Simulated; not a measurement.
# Cr(100) / 2 layers Al(100) / Cr(100): conductance against the smearing width, part 2 of 2

Aim: how far does the smearing width move the conductance of Cr(100) / 2 layers Al(100) / Cr(100), and what does each rung cost?

unnamed code; plane-wave DFT, PBE, PAW files; ballistic transport by layer matching (Landauer), zero bias.

So far, junction conductance per cell (G₀): step 4 (rung 3) 0.171. Also lead conductance per cell (G₀): step 4 1.31.

## 5. Rung 4

This rung of a ladder sets the smearing width to 0.05 eV.

The input, input.yaml:

```yaml
crystal:
  lattice:
    - [2.8839, 0.0, 0.0]
    - [0.0, 2.8839, 0.0]
    - [0.0, 0.0, 21.2910907047]
  atoms:
    - { symbol: Cr, position: [0.0, 0.0, 0.0338627556] }
    - { symbol: Cr, position: [0.5, 0.5, 0.1015882667] }
    - { symbol: Cr, position: [0.0, 0.0, 0.1693137778] }
    - { symbol: Cr, position: [0.5, 0.5, 0.2370392889] }
    - { symbol: Cr, position: [0.0, 0.0, 0.3047648] }
    - { symbol: Cr, position: [0.5, 0.5, 0.3724903111] }
    - { symbol: Al, position: [0.0, 0.0, 0.4531765333] }
    - { symbol: Al, position: [0.5, 0.5, 0.5468234667] }
    - { symbol: Cr, position: [0.0, 0.0, 0.6275096889] }
    - { symbol: Cr, position: [0.5, 0.5, 0.6952352] }
    - { symbol: Cr, position: [0.0, 0.0, 0.7629607111] }
    - { symbol: Cr, position: [0.5, 0.5, 0.8306862222] }
    - { symbol: Cr, position: [0.0, 0.0, 0.8984117333] }
    - { symbol: Cr, position: [0.5, 0.5, 0.9661372444] }
kpoints:
  mp_grid: { grid: [11, 11, 2] }
hamiltonian:
  xc: pbe
scf:
  occupations: { method: fermi_dirac, width: 0.05 }
output:
  transmission:
    leads: [[0, 1]]
    kmesh: [16, 16]
    e_range: [-0.27, 0.27]
    de: 0.036
```

On the command line:

```sh
> dft run input.yaml --threads 4 --pin off --max-ram 8192MiB --backend cpu --events-out ev --progress --plain --runs-dir out
```

Numbers of over 12 decimals in the logs are rounded to 6 here.

Output:

```text
[...]
Crystal: 14 atoms, lattice volume = 177.075 Å³
Basis set: ecut = 420 eV, 3435 PW (Γ)
Bands: 105, of which v1, the nominal top of the filled ones, is band 87 counted from 1 (86 counted from 0)
Symmetry: 16 space group operations
[...]
k-points: 42 of 242
[...]
--- Transmission ---
  basis      : 69 plane waves across, 27 finite elements along
  points     : 45, standing for a mesh of 16 x 16
[...]
filled         : 8.5 meV under the level at which it is neutral
    channels       : 1.335938e0 a spin
[...]
slowest decay  : 0.0176 /Å at (0.3125, 0.1250)
  junction   : crystal 0 to crystal 0, 0.70 to 20.55 Å
    transmission   : 1.754493e-1 a spin
[...]
resistance     : 5.6511e-3 Ω µm² beyond half of each lead's own
[key lines of the parts left out:]
SCF converged after 10 iterations
Free energy (F): -41607.619677 eV
Fermi energy:    16.514109 eV
```

Wall time 40 s (4 threads of Arm Neoverse V2, shared host); peak memory 1 GiB.

Numbers from this step:

```
free energy                                                                : -41607.6197 eV
energy at zero smearing                                                    : -41607.5738 eV
step of the lead's potential                                               : 7.8 meV
ballistic conductance of the lead                                          : 1.23e15 S/m²
estimated errors of the lead's conductance                                 : 0, 13.5, 0.6 % (band edges, k-mesh, distance from neutral)
lead conductance per cell                                                  : 1.325 G₀
conductance of the junction                                                : 1.55e14 S/m²
junction conductance per cell                                              : 0.1661 G₀
estimated errors of the junction's conductance                             : 0.3, 0, 28.1, 6.1, 0.9 % (energy step, band edges, k-mesh, leads' steps, distance from neutral)
area resistance that the stack adds (contact term taken off, spin by spin) : 5.651 fΩ m²
```

Per spin. The transmission, zone mean by energy, zero at the Fermi level:

```
energy (eV)  transmission, zone mean
     -0.270                    0.114
     -0.234                    0.124
     -0.198                    0.135
     -0.162                    0.115
     -0.126                    0.124
     -0.090                    0.131
     -0.054                    0.144
     -0.018                    0.168
      0.018                    0.175
      0.054                    0.168
      0.090                    0.181
      0.126                    0.177
      0.162                    0.182
      0.198                    0.190
      0.234                    0.201
      0.270                    0.224
```

The conductance of the junction is 1.5e14 S/m², 2.9 % under the 1.6e14 S/m² of the last finished run, within the error estimates, leads' steps apart, of 28 and 28 %.

## 6. Rung 5

This rung of a ladder sets the smearing width to 0.025 eV.

Edit input.yaml of step 5 so:

```diff
@@ -25,3 +25,3 @@
 scf:
-  occupations: { method: fermi_dirac, width: 0.05 }
+  occupations: { method: fermi_dirac, width: 0.025 }
 output:
```

Output:

```text
[...]
Crystal: 14 atoms, lattice volume = 177.075 Å³
Basis set: ecut = 420 eV, 3435 PW (Γ)
Bands: 105, of which v1, the nominal top of the filled ones, is band 87 counted from 1 (86 counted from 0)
Symmetry: 16 space group operations
[...]
k-points: 42 of 242
[...]
--- Transmission ---
  basis      : 69 plane waves across, 27 finite elements along
  points     : 45, standing for a mesh of 16 x 16
[...]
filled         : 4.1 meV under the level at which it is neutral
    channels       : 1.335938e0 a spin
[...]
slowest decay  : 0.0222 /Å at (0.3125, 0.1250)
  junction   : crystal 0 to crystal 0, 0.70 to 20.55 Å
    transmission   : 1.734614e-1 a spin
[...]
resistance     : 5.6989e-3 Ω µm² beyond half of each lead's own
[key lines of the parts left out:]
SCF converged after 10 iterations
Free energy (F): -41607.583804 eV
Fermi energy:    16.514476 eV
```

Wall time 41 s (4 threads); peak memory 1 GiB; 2.4 min of CPU time.

Numbers from this step:

- free energy: -41607.5838 eV
- energy at zero smearing: -41607.5711 eV
- step of the lead's potential: 11.3 meV
- ballistic conductance of the lead: 1.24e15 S/m²
- estimated errors of the lead's conductance: 0, 13.5, 0.3 % (band edges, k-mesh, distance from neutral)
- lead conductance per cell: 1.331 G₀
- conductance of the junction: 1.54e14 S/m²
- junction conductance per cell: 0.1650 G₀
- estimated errors of the junction's conductance: 0, 0, 28.1, 8.9, 0.5 % (energy step, band edges, k-mesh, leads' steps, distance from neutral)
- area resistance that the stack adds (contact term taken off, spin by spin): 5.699 fΩ m²

The conductance of the junction is 1.5e14 S/m², 0.69 % under the 1.5e14 S/m² of the last finished run, within the error estimates, leads' steps apart, of 28 and 28 %.

## 7. All levels side by side

Times are for 4 threads of Arm Neoverse V2, shared host. Results by setting:

```
no.  rung (eV)  conductance of the junction (S/m²)  area resistance that the stack adds (contact term taken off, spin by spin) (fΩ m²)  time  memory (GiB)
  1      0.025                             1.54e14                                                                               5.699  41 s           1.0
  2       0.05                             1.55e14                                                                               5.651  40 s           1.0
  3        0.1                             1.59e14                                                                               5.454  39 s           1.0
```

The runs together. Table of transmission, zone mean by energy, zero at the Fermi level:

```
energy (eV)  0.025   0.05    0.1
     -0.270  0.114  0.114  0.115
     -0.234  0.124  0.124  0.128
     -0.198  0.132  0.135  0.140
     -0.162  0.114  0.115  0.122
     -0.126  0.122  0.124  0.131
     -0.090  0.130  0.131  0.138
     -0.054  0.143  0.144  0.151
     -0.018  0.168  0.168  0.175
      0.018  0.173  0.175  0.181
      0.054  0.167  0.168  0.173
      0.090  0.181  0.181  0.181
      0.126  0.176  0.177  0.180
      0.162  0.181  0.182  0.185
      0.198  0.189  0.190  0.192
      0.234  0.201  0.201  0.202
      0.270  0.225  0.224  0.221
```

## 8. Outcome

- conductance, smearing width 0.1: 0.1594×10¹⁵ S/m²
- conductance, smearing width 0.05: 0.1548×10¹⁵ S/m²
- conductance, smearing width 0.025: 0.1537×10¹⁵ S/m²

In words: Over the ladder the conductance spans 18 %. Distance from the last rung (0.025, 41 s): 0.4: 18 % in 36 s; 0.2: 12 % in 35 s; 0.1: 3.7 % in 39 s; 0.05: 0.70 % in 40 s. From 0.05 on, every rung lies within 2 % of the last, and the time hardly differs. The area resistance, a difference of two terms and so more sensitive, spans 5.45 to 5.70 fΩ m² over the rungs at advised settings. The last rung is a reference, not a proven limit, and errors from the settings that all rungs share don't show in this ladder. The runs have no spin polarisation, although Cr can order magnetically, which would change the channels. Among the rungs at advised settings, the program's error estimate for the conductance, leads' steps apart, is near 28 %. Al(100) is stretched by 0.75 % in plane to fit Cr(100), at its own atomic volume.

[Logs are printed without paths, hosts, clocks, repeated set-up lines and the standing remarks that a program may print on its own settings, such as how far it seeks lower states.]

[Hosts, paths, dates, database ids (printed as entryN), source tags and the programs' standing remarks are cut or masked in the printed files.]
